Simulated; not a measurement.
**Band gap of GaS/GaS/GaS (GaSe type multilayer) from density functionals to GW**

What gap does each level of theory give for GaS/GaS/GaS (GaSe type multilayer), and in what time?

Calculated with an electronic-structure code; density functionals, hybrids and G0W0, plane waves, PAW.

This is a report of a sequence of runs, with most program output left out.

## (1) Set-up

The cell holds 12 atoms: 6 Ga and 6 S. Its edges and angles: a = 3.593 Å, b = 3.593 Å, c = 63.400 Å, α = 90.0°, β = 90.0°, γ = 120.0°. Regions: layer 1 (GaS), 4 atoms (2 Ga and 2 S); layer 2 (GaS), 4 atoms (2 Ga and 2 S); layer 3 (GaS), 4 atoms (2 Ga and 2 S). Vacuum lies along c.

The structure was relaxed with PBE-D3(BJ). The runs that relaxed it are not among those shown. The Coulomb interaction is cut off across the vacuum.

The logs state that the PAW files were generated under PBE.

## (2) PBE on the 6×6×1 mesh

Levels along a band path and on the mesh show where this functional puts the band edges.

This step: DFT, PBE, plane waves, PAW; PAW set soft_1.

Input file input.yaml:

```yaml
crystal:
  lattice:
    - [3.5928531271, 0.0, 0.0]
    - [-1.7964265635, 3.1115020801, 0.0]
    - [0.0, 0.0, 63.4]
  atoms:
    - { symbol: Ga, position: [0.3333333333, 0.6666666667, 0.3974337625] }
    - { symbol: Ga, position: [0.3333333333, 0.6666666667, 0.3587999291] }
    - { symbol: S, position: [0.6666666667, 0.3333333333, 0.4145756687] }
    - { symbol: S, position: [0.6666666667, 0.3333333333, 0.3415912293] }
    - { symbol: Ga, position: [0.6666666667, 0.3333333333, 0.5193081373] }
    - { symbol: Ga, position: [0.6666666667, 0.3333333333, 0.4806918627] }
    - { symbol: S, position: [0.3333333333, 0.6666666667, 0.5364400293] }
    - { symbol: S, position: [0.3333333333, 0.6666666667, 0.4635599707] }
    - { symbol: Ga, position: [0.3333333333, 0.6666666667, 0.6412000709] }
    - { symbol: Ga, position: [0.3333333333, 0.6666666667, 0.6025662375] }
    - { symbol: S, position: [0.6666666667, 0.3333333333, 0.6584087707] }
    - { symbol: S, position: [0.6666666667, 0.3333333333, 0.5854243313] }
  periodic: [true, true, false]
kpoints:
  mp_grid: { grid: [6, 6, 1] }
  band_path:
    path:
      - [0, 0, 0]
      - [0.5, 0, 0]
      - [0.3333333333333, 0.3333333333333, 0]
      - [0, 0, 0]
    npoints: 10
hamiltonian:
  xc: pbe
  pseudopotentials: { kind: paw, paw: { folder: soft_1 } }
scf:
  occupations: { method: fermi_dirac, width: 0.02 }
  n_extra_bands: 8
output:
  eigenvalues: true
  write_density: true
  write_potential: true
  elf: true
  volumetric_format: npy
```

On the command line:

```
$ dft run input.yaml --threads 3 --pin off --max-ram 92160MiB --backend cuda --events-out ev --progress --plain --runs-dir out --devices 1 --max-vram 13GiB
```

Run time: 10 s. Hardware: 1 × NVIDIA H100 80GB HBM3 (shared by 6 runs) with 3 threads of AMD EPYC 7R13 (Zen 3), shared host; peak memory 1.2 GiB; 14 s of CPU time.

This step gave:

* filled bands: 57
* gap: 1.869 eV
* valence top at: k = (0.033, 0.033, 0.000)
* conduction bottom at: M
* least direct gap: 1.975 eV
* cell height: 63.4 Å
* thickness between outer atoms: 20.09 Å
* ionisation potential (top face): 5.796 eV
* electron affinity (top face): 3.928 eV

Over mesh and path the gap is 1.869 eV, from k = (0.033, 0.033, 0.000) to k = (0.500, 0.000, 0.000). The least direct gap found is 1.975 eV, at k = Γ. On the 6×6×1 mesh alone the same run gives 1.877 eV, so that mesh misses an edge of PBE: 1.877 − 1.869 = +0.008 eV. The program's warnings for this run: xc potential rough in thin density.

## (3) PBE+SOC on the 6×6×1 mesh

This run has two-component orbitals with spin-orbit coupling.

This step: DFT, PBE with spin-orbit coupling, plane waves, PAW; PAW set soft_1.

input.yaml: that of step 2 with these lines changed.

```diff
@@ -23,18 +23,17 @@
     path:
-      - [0, 0, 0]
-      - [0.5, 0, 0]
-      - [0.3333333333333, 0.3333333333333, 0]
-      - [0, 0, 0]
-    npoints: 10
+      - [0.0, 0.0, 0.0]
+      - [0.5, 0.0, 0.0]
+      - [0.3333333333, 0.3333333333, 0.0]
+      - [0.0333333333, 0.0333333333, 0.0]
+    npoints: 1
 hamiltonian:
   xc: pbe
-  pseudopotentials: { kind: paw, paw: { folder: soft_1 } }
+  pseudopotentials: { kind: paw_fr, paw: { folder: soft_1 } }
 scf:
-  occupations: { method: fermi_dirac, width: 0.02 }
-  n_extra_bands: 8
+  occupations: { method: fixed }
+  n_extra_bands: 16
+magnetization:
+  noncollinear: true
+  spin_orbit: true
 output:
   eigenvalues: true
-  write_density: true
-  write_potential: true
-  elf: true
-  volumetric_format: npy
```

Elapsed: 8.4 s, on 1 × NVIDIA H100 80GB HBM3 (shared by 6 runs) with 3 threads; peak memory 1.3 GiB; 12 s of CPU time.

Numbers from this step:

* gap: 1.867 eV
* valence top at: k = (0.033, 0.033, 0.000)
* conduction bottom at: M
* least direct gap: 1.973 eV
* cell height: 63.4 Å
* thickness between outer atoms: 20.09 Å
* ionisation potential (top face): 5.794 eV
* electron affinity (top face): 3.927 eV

Over mesh and listed points the gap is 1.867 eV, from k = (0.033, 0.033, 0.000) to k = (0.500, 0.000, 0.000). The least direct gap found is 1.973 eV, at k = Γ. On the 6×6×1 mesh alone the same run gives 1.875 eV, so that mesh misses an edge of PBE+SOC: 1.875 − 1.867 = +0.008 eV. PBE+SOC against PBE: 1.867 − 1.869 = −0.002 eV, with the same mesh, set of files (read in its fully relativistic form for the spin-orbit run) and cutoff, and both edges at the same k points. The spin-orbit run sees mesh and listed points alone, so its gap is an upper bound: the coupling can move an edge off these points, the more so as this crystal has no centre of inversion, and the change over the zone, its sign included where it is small, is not known.

## (4) HSE06 on the 6×6×1 mesh

HSE06 mixes in a quarter of exact exchange at short range.

This step: DFT, HSE06, plane waves, PAW; PAW set soft_1.

input.yaml: that of step 3 with these lines changed.

```diff
@@ -29,11 +29,12 @@
 hamiltonian:
-  xc: pbe
-  pseudopotentials: { kind: paw_fr, paw: { folder: soft_1 } }
+  xc: hse06
+  pseudopotentials: { kind: paw, paw: { folder: soft_1 } }
 scf:
   occupations: { method: fixed }
-  n_extra_bands: 16
-magnetization:
-  noncollinear: true
-  spin_orbit: true
+  n_extra_bands: 8
 output:
   eigenvalues: true
+  write_density: true
+  write_potential: true
+  elf: true
+  volumetric_format: npy
```

Elapsed: 91 s, on 1 × NVIDIA H100 80GB HBM3 (shared by 6 runs) with 3 threads; peak memory 2.5 GiB.

Numbers from this step:

```
gap                             : 2.577 eV
valence top at                  : k = (0.033, 0.033, 0.000)
conduction bottom at            : M
least direct gap                : 2.959 eV
ionisation potential (top face) : 6.361 eV
electron affinity (top face)    : 3.784 eV
exact-exchange fraction         : 0.25
```

Over mesh and listed points the gap is 2.577 eV, from k = (0.033, 0.033, 0.000) to k = (0.500, 0.000, 0.000). The least direct gap found is 2.959 eV, at k = Γ. HSE06 against PBE: 2.577 − 1.869 = +0.708 eV, with the same mesh, files and cutoff, and both edges at the same k points. The program's warnings for this run: xc potential rough in thin density.

## (5) G0W0@PBE, 6×6×1 mesh, 942 empty bands, screening to 70 eV, PAW set soft_1 files

G0W0 replaces the xc potential by a self-energy built once from the orbitals of the start. Levels are corrected in the window of bands that the input names, at points of the mesh.

This step: G0W0 on PBE, plane waves, PAW; PAW set soft_1.

input.yaml: that of step 4 with these lines changed.

```diff
@@ -21,11 +21,4 @@
   mp_grid: { grid: [6, 6, 1] }
-  band_path:
-    path:
-      - [0.0, 0.0, 0.0]
-      - [0.5, 0.0, 0.0]
-      - [0.3333333333, 0.3333333333, 0.0]
-      - [0.0333333333, 0.0333333333, 0.0]
-    npoints: 1
 hamiltonian:
-  xc: hse06
+  xc: pbe
   pseudopotentials: { kind: paw, paw: { folder: soft_1 } }
@@ -33,8 +26,8 @@
   occupations: { method: fixed }
-  n_extra_bands: 8
-output:
-  eigenvalues: true
-  write_density: true
-  write_potential: true
-  elf: true
-  volumetric_format: npy
+  convergence: { dr2_threshold: 1.0e-10 }
+gw:
+  n_empty_bands: 942
+  ecut_chi: 70.0
+  qp_bands: [v4, c4]
+  qp_kpoints: band_edges
+  screening: { model: contour_deformation }
```

Wall time 96 s (1 × NVIDIA H100 80GB HBM3 (shared by 6 runs) with 3 threads); peak memory 4.1 GiB.

Numbers from this step:

- bands summed: 999
- plane waves in the screening matrix: 1029
- G0W0 gap over the corrected points: 2.714 eV
- k of the valence top: 0, 0, 0
- k of the conduction bottom: 0, -0.5, 0
- starting gap on the mesh: 1.877 eV
- Z at the valence top: 0.7651
- Z at the conduction bottom: 0.7913
- least direct G0W0 gap over the corrected points: 3.149 eV

Over all 7 irreducible mesh points the G0W0 gap is 2.714 eV, from k = Γ to k = (0.000, -0.500, 0.000). The PBE gap of this run on the mesh is 1.877 eV. The two states that bound the G0W0 gap lie that far apart at the start, so the correction of the gap is 2.714 − 1.877 = +0.837 eV. The program's warnings for this run: eigensolver not converged.

## (6) Gap and time by level

Each gap is the least one over the points named; times are wall times on shared hosts, not benchmarks. A G0W0 time includes the run's own self-consistent start. Runs with listed points see these and the mesh alone, so an edge that moves elsewhere is missed. Rows marked * are further runs, not shown as steps, whose inputs differ from the G0W0 step on the same start in the columns given; solver thresholds can differ too. Symmetry makes (0.500, 0.000, 0.000) and (0.000, -0.500, 0.000) one point.

```csv
level,mesh,"files, cutoff","bands summed, screening",points,gap (eV),valence top,conduction bottom,least direct gap (eV),time
PBE,6×6×1,"soft_1 PAW, 420 eV",-,mesh and path,1.869,"(0.033, 0.033, 0.000)","(0.500, 0.000, 0.000)",1.975,10 s
PBE+SOC,6×6×1,"soft_1 PAW, 420 eV",-,mesh and listed points,1.867,"(0.033, 0.033, 0.000)","(0.500, 0.000, 0.000)",1.973,8.4 s
HSE06,6×6×1,"soft_1 PAW, 420 eV",-,mesh and listed points,2.577,"(0.033, 0.033, 0.000)","(0.500, 0.000, 0.000)",2.959,91 s
G0W0@PBE*,6×6×1,"soft_1 PAW, 420 eV","433, 38 eV",all 7 irreducible mesh points,2.575,Γ,"(0.000, -0.500, 0.000)",3.107,41 s
G0W0@PBE,6×6×1,"soft_1 PAW, 420 eV","999, 70 eV",all 7 irreducible mesh points,2.714,Γ,"(0.000, -0.500, 0.000)",3.149,96 s
```

## (7) Summary of results

| Quantity | Value |
| --- | --- |
| PBE, over mesh and path | 1.869 eV |
| PBE+SOC, over mesh and listed points | 1.867 eV |
| HSE06, over mesh and listed points | 2.577 eV |
| G0W0@PBE (999 bands, 6×6×1), over all 7 irreducible mesh points | 2.714 eV |
| known limits | finite bands, screening cutoff and k mesh; no spin-orbit coupling in G0W0; d shells not analysed; screening cutoff under 40 eV in some runs |

**Reading.** The rows run from 1.867 eV (PBE+SOC) to 2.714 eV (G0W0@PBE (999 bands, 6×6×1)). They differ in bands and screening cutoff of G0W0 and the points over which the gap was sought as well as in level, so only pairs that share these are like for like. PBE+SOC against PBE: 1.867 − 1.869 = −0.002 eV, with the same mesh, set of files (read in its fully relativistic form for the spin-orbit run) and cutoff, and both edges at the same k points. The spin-orbit run sees mesh and listed points alone, so its gap is an upper bound: the coupling can move an edge off these points, the more so as this crystal has no centre of inversion, and the change over the zone, its sign included where it is small, is not known. HSE06 against PBE: 2.577 − 1.869 = +0.708 eV, with the same mesh, files and cutoff, and both edges at the same k points. G0W0@PBE (999 bands, 6×6×1) moves the gap of its own start on the mesh by 2.714 − 1.877 = +0.837 eV, between the same two levels. Over mesh and path, PBE puts the valence top at k = (0.033, 0.033, 0.000), where no G0W0 correction was computed. The G0W0 gap over the whole zone is therefore not known from this run; at its settings it can only be equal to or under the 2.714 eV found, and no correction is carried over from another point. For the start itself the gap is 1.869 eV over mesh and path and 1.877 eV on the mesh of the G0W0 run. What spin-orbit coupling does to the G0W0 levels was not computed, so no sum with the G0W0 gap is formed. For G0W0@PBE: from 433 bands and 38 eV to 999 bands and 70 eV the gap moves by 2.714 − 2.575 = +0.139 eV; bands and screening cutoff rise together, so their parts are not told apart. Two runs can't test a law of convergence, so the limit is not known. For G0W0@PBE (999 bands, 6×6×1): the program's warnings for this run: eigensolver not converged. The G0W0 runs are scalar-relativistic. One-shot GW is known to converge slowly in bands for compounds with shallow d shells. The cell holds Ga; the filling of the d shell and its place against the gap were not analysed here. No pair of G0W0 runs that differ in the mesh alone is shown (6×6×1 is a supercell whose nearest images lie 22 Å apart), so the error from the mesh is not known here. G0W0 is shown with one set of atomic data (soft_1 PAW), so the error from the files is not known here. A screening cutoff under 40 eV is crude: G0W0@PBE with 433 bands at 38 eV.

[Paths, hosts, dates, memory and timing lines, banners, echoed tables and standing remarks are left out of the program output.]

[Logs are printed without paths, hosts, clocks, repeated set-up lines and the standing remarks that a program may print on its own settings, such as how far it seeks lower states.]

[Runs of the session that timed out or met a known fault of the program may be left out.]

[Cells called generated may have been cut or substituted from an entry of the Crystallography Open Database or the Materials Project.]

[Hosts, paths, dates, database ids (printed as entryN), source tags and the programs' standing remarks are cut or masked in the printed files.]
